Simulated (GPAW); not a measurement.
**STM contrast on 2H-WSeTe monolayer**

What would a tunnelling microscope show on 2H-WSeTe monolayer?

Main program and level: GPAW 26.7.0; GPAW, PAW setups; layer in a repeated cell with vacuum, relaxation of atoms and in-plane cell, in the first sound run; inputs show where later runs differ.

Report form: the programs' logs are mostly left out.

### Step 1. The structure

The cell holds 3 atoms: 1 Te, 1 W and 1 Se. Cell: a = 3.435 Å, b = 3.435 Å, c = 21.858 Å, α = 90.0°, β = 90.0°, γ = 120.0°. Vacuum lies along c.

### Step 2. Relaxation

The atoms are relaxed first, since the surface dipole, and with it the work function, follows the positions of the outer layers.

The input, run.py:

```python
import json
import numpy as np
from ase import Atoms
from ase.filters import FrechetCellFilter
from ase.optimize import BFGS
from gpaw import GPAW, PW

slab = Atoms(
    ['Te', 'W', 'Se'],
    positions=[
        [-0.00000, 1.98320, 9.00000],
        [0.00000, 0.00000, 11.05793],
        [-0.00000, 1.98320, 12.85755]],
    cell=[[3.435, 0.0, 0.0], [-1.7175, 2.9748, 0.0], [0.0, 0.0, 21.8575]],
    pbc=[True, True, True])

slab.calc = GPAW(mode=PW(600), xc='PBE', kpts={'size': (9, 9, 1), 'gamma': True},
                 occupations={'name': 'fermi-dirac', 'width': 0.05}, nbands='160%',
                 convergence={'density': 1e-05}, maxiter=200,
                 symmetry={'tolerance': 1e-3}, txt='slab.txt')
result = {}
# The in-plane cell is free; stress needs a cell that repeats along all three vectors
path = []
opt = BFGS(FrechetCellFilter(slab, mask=[1, 1, 0, 0, 0, 1]), maxstep=0.2)
opt.attach(lambda: path.append((slab.get_potential_energy(), slab.positions.tolist(), slab.get_forces().tolist())))
result['relaxed'] = bool(opt.run(fmax=0.02, steps=45))
result['path'] = path
result['cell'] = slab.cell.tolist()
print('in-plane lattice', slab.cell.cellpar().round(4)[[0, 1, 5]])
energy = slab.get_potential_energy()
fermi = slab.calc.get_fermi_level()
v = slab.calc.get_electrostatic_potential().mean((0, 1)) - fermi
n = slab.calc.get_pseudo_density().mean((0, 1))
L = slab.cell[2, 2]
z = np.arange(len(v)) * L / len(v)
low, high = slab.positions[:, 2].min(), slab.positions[:, 2].max()
below, above = np.interp([low - 6.8, high + 6.8], z, v)
slopes = [np.interp(x, z, np.gradient(v, z)) for x in (low - 6.8, high + 6.8)]
eps = np.array([[slab.calc.get_eigenvalues(k, s) for k in range(len(slab.calc.get_ibz_k_points()))]
                for s in range(slab.calc.get_number_of_spins())]) - fermi
top, bottom = eps[eps < 0].max(), eps[eps > 0].min()
dipole = slab.get_dipole_moment()[2]
print(f'energy {energy:.4f} eV, Fermi level {fermi:.4f} eV, dipole {dipole:.5f} e A')
print(f'potential 6.8 A off the faces, from the Fermi level: lower {below:.4f} eV, upper {above:.4f} eV')
print(f'slope of the potential there: lower {slopes[0]:.5f}, upper {slopes[1]:.5f} eV/A')
print(f'nearest levels on the mesh: {top:.4f} and {bottom:.4f} eV')
print('magnetic moment', round(slab.get_magnetic_moment(), 3))
result.update(energy=energy, fermi=fermi, dipole=dipole, below=below, above=above, slopes=slopes, edges=[top, bottom],
              z=z.tolist(), v=v.tolist(), n=n.tolist(), positions=slab.positions.tolist(),
              forces=slab.get_forces(apply_constraint=False).tolist(), moments=slab.get_magnetic_moments().tolist())
json.dump(result, open('result.json', 'w'))
```

Run with:

```console
$ OMP_NUM_THREADS=1 OPENBLAS_NUM_THREADS=1 python run.py
```

Run time: 3.2 min. Hardware: 1 thread of AMD EPYC 7B13 (Zen 3), shared host; peak memory 0.4 GiB.

Numbers from this step:

```yaml
dipole_along_the_normal: -0.05271 e·Å
levels_nearest_the_fermi_level_on_the_mesh: -0.6778, 0.6804 eV from the Fermi level
```

Electrostatic potential energy of an electron (without an applied field's), less the Fermi level, planar mean against z:

```tsv
z (Å)	electrostatic potential energy of an electron (without an applied field's), less the Fermi level, planar mean (eV)
0	4.26
1	4.21
2	4.17
3	4.13
4	4.09
5	4.04
6	3.99
7	3.81
8	1.40
9	-20.6
10	-5.66
11	-20.1
12	-6.24
13	-11.5
14	3.61
15	4.50
16	4.50
17	4.46
18	4.42
19	4.38
20	4.34
21	4.29
```

The pseudo valence density, planar mean oscillates, so the rows of the table below give means over windows of 1 Å about each position, cut where the curve ends. Its maxima inside the range that stand out by 2 % of the span (Å: e/Å³): 8.7: 0.309, 11.0: 1.30, 13.1: 0.355. Its minima: 9.1: 0.124, 12.8: 0.219.

Table of pseudo valence density, planar mean by z; means over each step:

z (Å), pseudo valence density, planar mean (e/Å³) and a bar:
```
        5       0.00 
        6       0.00 
        7       0.01 
        8       0.12 ####
        9       0.22 #######
       10       0.39 ############
       11       0.98 ##############################
       12       0.46 ##############
       13       0.28 #########
       14       0.07 ##
       15       0.00 
       16       0.00 
       17       0.00
```

The relaxation lowered the energy of the cell by 0.432 eV (energies extrapolated to zero smearing; the optimiser's log prints free energies). The largest force left on a free atom is 0.0040 eV/Å.

### Step 3. Plane waves, PBE

With the geometry fixed, the planar mean of the potential gives the vacuum level on each side.

This step: GPAW, PAW setups; slab in vacuum (GPAW 26.7.0).

The cell differs from the one that the last finished run ended in (c 21.858 → 21.495 Å).

The input, run.py:

```python
import json
import numpy as np
from ase import Atoms
from ase.dft.stm import STM
from gpaw import GPAW, PW

slab = Atoms(
    ['Te', 'W', 'Se'],
    positions=[
        [-0.00000, 1.98181, 9.00000],
        [-0.00000, 0.00000, 10.86944],
        [-0.00000, 1.98181, 12.49548]],
    cell=[[3.43259, -0.0, 0.0], [-1.7163, 2.97272, 0.0], [0.0, 0.0, 21.4955]],
    pbc=[True, True, False])

slab.calc = GPAW(mode=PW(400), xc='PBE', kpts={'size': (9, 9, 1), 'gamma': True},
                 occupations={'name': 'fermi-dirac', 'width': 0.05}, nbands='160%',
                 convergence={'density': 1e-05}, maxiter=200,
                 poissonsolver={'dipolelayer': 'xy'},
                 symmetry={'tolerance': 1e-3}, txt='slab.txt')
result = {}
energy = slab.get_potential_energy()
fermi = slab.calc.get_fermi_level()
v = slab.calc.get_electrostatic_potential().mean((0, 1)) - fermi
n = slab.calc.get_pseudo_density().mean((0, 1))
L = slab.cell[2, 2]
z = np.arange(len(v)) * L / len(v)
low, high = slab.positions[:, 2].min(), slab.positions[:, 2].max()
below, above = np.interp([low - 6.8, high + 6.8], z, v)
slopes = [np.interp(x, z, np.gradient(v, z)) for x in (low - 6.8, high + 6.8)]
eps = np.array([[slab.calc.get_eigenvalues(k, s) for k in range(len(slab.calc.get_ibz_k_points()))]
                for s in range(slab.calc.get_number_of_spins())]) - fermi
top, bottom = eps[eps < 0].max(), eps[eps > 0].min()
dipole = slab.get_dipole_moment()[2]
print(f'energy {energy:.4f} eV, Fermi level {fermi:.4f} eV, dipole {dipole:.5f} e A')
print(f'potential 6.8 A off the faces, from the Fermi level: lower {below:.4f} eV, upper {above:.4f} eV')
print(f'slope of the potential there: lower {slopes[0]:.5f}, upper {slopes[1]:.5f} eV/A')
print(f'nearest levels on the mesh: {top:.4f} and {bottom:.4f} eV')
print('magnetic moment', round(slab.get_magnetic_moment(), 3))
result.update(energy=energy, fermi=fermi, dipole=dipole, below=below, above=above, slopes=slopes, edges=[top, bottom],
              z=z.tolist(), v=v.tolist(), n=n.tolist(), positions=slab.positions.tolist(),
              forces=slab.get_forces(apply_constraint=False).tolist(), moments=slab.get_magnetic_moments().tolist())

# Images need the states of the whole zone, up to time reversal
slab.calc = slab.calc.fixed_density(symmetry={'point_group': False}, txt='states.txt', nbands='280%',
                                    convergence={'bands': 'CBM+2.3'})
stm = STM(slab)
result['stm'] = []
for bias in [-1.5, 2.0]:
    height = high + 3.0
    current = stm.get_averaged_current(bias, height)
    x, y, h = stm.scan(bias, current)
    i, f = divmod(height / L * stm.ldos.shape[2], 1)
    I = abs((1 - f) * stm.ldos[:, :, int(i)] + f * stm.ldos[:, :, int(i) + 1])
    print(f'bias {bias} V: mean current at 3.0 A {current:.4e}, corrugation {np.ptp(h):.4f} A')
    result['stm'].append(dict(bias=bias, current=current, h=(h - high).tolist(), I=I.tolist()))
json.dump(result, open('result.json', 'w'))
```

It took 49 s on 1 thread; peak memory 0.36 GiB.

This step gave:

```
dipole along the normal                    : -0.03858 e·Å
levels nearest the Fermi level on the mesh : -0.6781, 0.6807 eV from the Fermi level
upper work function                        : 4.603 eV
lower work function                        : 3.923 eV
corrugation -1.5                           : 0.3815 Å
corrugation 2                              : 0.07946 Å
upper ionisation energy                    : 5.281 eV
```

The electrostatic potential energy of an electron (without an applied field's), less the Fermi level, planar mean by z:

```tsv
z (Å)	electrostatic potential energy of an electron (without an applied field's), less the Fermi level, planar mean (eV)
0.0	4.26
0.5	3.92
1.0	3.92
1.5	3.92
2.0	3.92
2.5	3.92
3.0	3.92
3.5	3.92
4.0	3.92
4.5	3.92
5.0	3.92
5.5	3.92
6.0	3.91
6.5	3.86
7.0	3.67
7.5	2.88
8.0	-0.283
8.5	-10.7
9.0	-22.8
9.5	-11.5
10.0	-5.24
10.5	-14.2
11.0	-19.3
11.5	-8.25
12.0	-8.54
12.5	-19.0
13.0	-5.77
13.5	2.08
14.0	4.04
14.5	4.48
15.0	4.57
15.5	4.60
16.0	4.60
16.5	4.60
17.0	4.60
17.5	4.60
18.0	4.60
18.5	4.60
19.0	4.60
19.5	4.60
20.0	4.60
20.5	4.60
21.0	4.60
```

The pseudo valence density, planar mean oscillates, so the rows of the table below give means over windows of 1 Å about each position, cut where the curve ends. Its maxima inside the range that stand out by 2 % of the span (Å: e/Å³): 8.4: 0.304, 11.0: 1.26, 12.9: 0.358. Its minima: 9.0: 0.114, 12.5: 0.212.

The pseudo valence density, planar mean by z; means over each step:

```tsv
z (Å)	pseudo valence density, planar mean (e/Å³)
5	6.0e-5
6	9.7e-4
7	0.0159
8	0.171
9	0.232
10	0.458
11	0.961
12	0.406
13	0.259
14	0.0412
15	0.00212
16	1.1e-4
```

Tip height over the top atom over a1 and a2. Sample bias -1.5 V, constant current at the mean current 3.0 Å over the top atom.

Ten even steps from '0' (2.78 Å) to '9' (3.16 Å):
```
0124567887654210
1245788888754211
2457899998754222
4578999998754323
5689999998654334
6789999987643334
6889999886543345
7889998875443445
6788887654433445
6677766544333445
5555554443333444
4444443333333334
2222333344443333
1112233444443322
0012344555544321
0012456676654210
```
Columns: a1 from 0 to 0.938; rows upwards: a2 from 0 to 0.938.

Local density of states summed over the bias window over a1 and a2. Sample bias -1.5 V, constant height 3.0 Å over the top atom.

Values in units of 1e-5 arbitrary, 16 rows by 16 columns:
```
4.1 4.4 4.8 5.4 6.0 6.7 7.2 7.5 7.5 7.2 6.7 6.0 5.4 4.8 4.4 4.1
4.4 4.8 5.4 6.1 6.9 7.6 8.1 8.3 8.1 7.6 6.9 6.1 5.4 4.8 4.4 4.2
4.8 5.4 6.1 7.0 7.8 8.5 8.9 8.9 8.5 7.8 7.0 6.1 5.4 4.8 4.5 4.5
5.3 6.0 6.9 7.8 8.6 9.2 9.4 9.2 8.6 7.8 6.9 6.0 5.3 4.9 4.7 4.9
5.9 6.7 7.6 8.5 9.2 9.6 9.6 9.2 8.5 7.6 6.7 5.9 5.3 5.0 5.0 5.3
6.4 7.2 8.1 8.9 9.4 9.6 9.4 8.9 8.1 7.2 6.4 5.7 5.2 5.1 5.2 5.7
6.7 7.5 8.3 8.9 9.2 9.2 8.9 8.3 7.5 6.7 6.0 5.5 5.2 5.2 5.5 6.0
6.9 7.5 8.1 8.5 8.6 8.5 8.1 7.5 6.9 6.2 5.6 5.3 5.2 5.3 5.6 6.2
6.7 7.2 7.6 7.8 7.8 7.6 7.2 6.7 6.2 5.7 5.3 5.2 5.2 5.3 5.7 6.2
6.4 6.7 6.9 7.0 6.9 6.7 6.4 6.0 5.6 5.3 5.1 5.1 5.1 5.3 5.6 6.0
5.9 6.0 6.1 6.1 6.0 5.9 5.7 5.5 5.3 5.2 5.1 5.1 5.2 5.3 5.5 5.7
5.3 5.4 5.4 5.4 5.3 5.3 5.2 5.2 5.2 5.2 5.1 5.2 5.2 5.2 5.2 5.3
4.8 4.8 4.8 4.8 4.9 5.0 5.1 5.2 5.3 5.3 5.3 5.3 5.2 5.1 5.0 4.9
4.4 4.4 4.4 4.5 4.7 5.0 5.2 5.5 5.6 5.7 5.6 5.5 5.2 5.0 4.7 4.5
4.1 4.1 4.2 4.5 4.9 5.3 5.7 6.0 6.2 6.2 6.0 5.7 5.3 4.9 4.5 4.2
4.0 4.1 4.4 4.8 5.3 5.9 6.4 6.7 6.9 6.7 6.4 5.9 5.3 4.8 4.4 4.1
```
Columns: a1 from 0 to 0.938; rows upwards: a2 from 0 to 0.938.

Tip height over the top atom over a1 and a2. Sample bias 2 V, constant current at the mean current 3.0 Å over the top atom.

Ten even steps from '0' (2.959 Å) to '9' (3.038 Å):
```
0013467887643100
1125678887652110
2356789987653211
3467899987643222
4678999987643223
6789999987643334
6889999887544445
7888888876544456
6777777765444456
6666666554444455
4455444444444444
3323333444444433
2112223444444322
1011223455543221
0001234566543210
0012346677643210
```
Columns: a1 from 0 to 0.938; rows upwards: a2 from 0 to 0.938.

Local density of states summed over the bias window over a1 and a2. Sample bias 2 V, constant height 3.0 Å over the top atom.

Ten even steps from '_' (3.19 × 1e-4 arbitrary) to '@' (3.64 × 1e-4 arbitrary):
```
____..--==**########**==--..____
....--==**##%%%%%%##**==--....__
::--==**##%%@@@@%%##**==--::....
--==**##%%@@@@@@%%##**==--::::::
==**##%%@@@@@@@@%%##**==--------
++##%%@@@@@@@@@@%%##++==------==
**##%%@@@@@@@@%%##**++========++
####%%%%%%%%%%####**++======++**
**############****++========++**
++**********++++++==========++++
================================
--------------==============----
::....::::----============----::
..__....::----==++++++==----::..
______..::--==++****++==--::..__
____..::--==++**##**++==--::..__
```
Columns: a1 from 0 to 0.938; rows upwards: a2 from 0 to 0.938.

The layer is gapped, so the Fermi level lies somewhere inside the gap, set by smearing and numerics, and these work functions are no property of the material; the band edges below the vacuum level are. The potential is flat to 4.5e-5 eV/Å where it is read, so the vacuum is wide enough.

### Step 4. A changed run

One more run, with changed settings.

Changes to run.py since step 3:

```diff
@@ -3,3 +3,2 @@
 from ase import Atoms
-from ase.dft.stm import STM
 from gpaw import GPAW, PW
@@ -16,4 +15,4 @@
 slab.calc = GPAW(mode=PW(400), xc='PBE', kpts={'size': (9, 9, 1), 'gamma': True},
-                 occupations={'name': 'fermi-dirac', 'width': 0.05}, nbands='160%',
-                 convergence={'density': 1e-05}, maxiter=200,
+                 occupations={'name': 'fermi-dirac', 'width': 1.0}, nbands='160%',
+                 convergence={'density': 1e-05}, maxiter=50,
                  poissonsolver={'dipolelayer': 'xy'},
@@ -42,16 +41,2 @@
               forces=slab.get_forces(apply_constraint=False).tolist(), moments=slab.get_magnetic_moments().tolist())
-
-# Images need the states of the whole zone, up to time reversal
-slab.calc = slab.calc.fixed_density(symmetry={'point_group': False}, txt='states.txt', nbands='280%',
-                                    convergence={'bands': 'CBM+2.3'})
-stm = STM(slab)
-result['stm'] = []
-for bias in [-1.5, 2.0]:
-    height = high + 3.0
-    current = stm.get_averaged_current(bias, height)
-    x, y, h = stm.scan(bias, current)
-    i, f = divmod(height / L * stm.ldos.shape[2], 1)
-    I = abs((1 - f) * stm.ldos[:, :, int(i)] + f * stm.ldos[:, :, int(i) + 1])
-    print(f'bias {bias} V: mean current at 3.0 A {current:.4e}, corrugation {np.ptp(h):.4f} A')
-    result['stm'].append(dict(bias=bias, current=current, h=(h - high).tolist(), I=I.tolist()))
 json.dump(result, open('result.json', 'w'))
```

Run time: 14 s. Hardware: 1 thread; peak memory 0.19 GiB.

The run finished. A setting was moved off its sound value on purpose, so it serves as a test and not as the result.

The fault put into the input: a smearing of electronvolts (width = 1.0).

Side by side:

```tsv
quantity	this run	sound run	difference
dipole along the normal (e·Å)	-0.013810	-0.038578	0.0248
```

The two runs differ clearly in the dipole along the normal: -0.0138 e·Å against -0.0386 e·Å.

### Step 5. Results

| Item | Value |
| --- | --- |
| work function, upper and lower face (Fermi level placed in the gap by the smearing) | 4.603 and 3.923 eV |
| ionisation energy from the upper face (highest filled level on the mesh) | 5.28 eV |
| electron affinity from the upper face (lowest empty Kohn-Sham level on the mesh) | 3.92 eV |
| dipole along the normal | -0.0386 e Å |
| corrugation at -1.5 V | 0.382 Å |
| corrugation at 2 V | 0.0795 Å |

In words: The corrugation at constant current is largest at -1.5 V, where the tip height varies by 0.38 Å over the cell. Negative sample bias images filled states, positive bias empty ones. The two faces differ by 0.68 eV, the step that the slab's dipole makes (e p/(ε0 A) gives 0.68 eV), so the dipole layer is needed. The levels nearest the Fermi level on the mesh lie 1.36 eV apart, so the slab is gapped there: the smearing puts the Fermi level inside the gap, and from either face the ionisation energy is the work function plus 0.68 eV. Both are Kohn-Sham levels on the mesh, and semilocal gaps are too small, so the affinity tends to come out too large and the ionisation energy too small. The images are of Tersoff-Hamann type: an s-wave tip, no tip-sample forces, heights closer than in a microscope. With elements this heavy, spin-orbit coupling can move band edges by tenths of an eV. The relaxation of atoms and cell ran in a fully periodic cell without the dipole layer, so the atoms of this polar layer felt a small spurious field. Biases count from a Fermi level whose place in the gap is arbitrary, so only their reach past the band edges has a meaning. The layer's cell and atoms come from the relaxation; spin-orbit coupling and temperature are left out.

[Logs are printed without paths, hosts, clocks, repeated set-up lines and the standing remarks that a program may print on its own settings, such as how far it seeks lower states.]

[Hosts, paths, dates, database ids (printed as entryN), source tags and the programs' standing remarks are cut or masked in the printed files.]
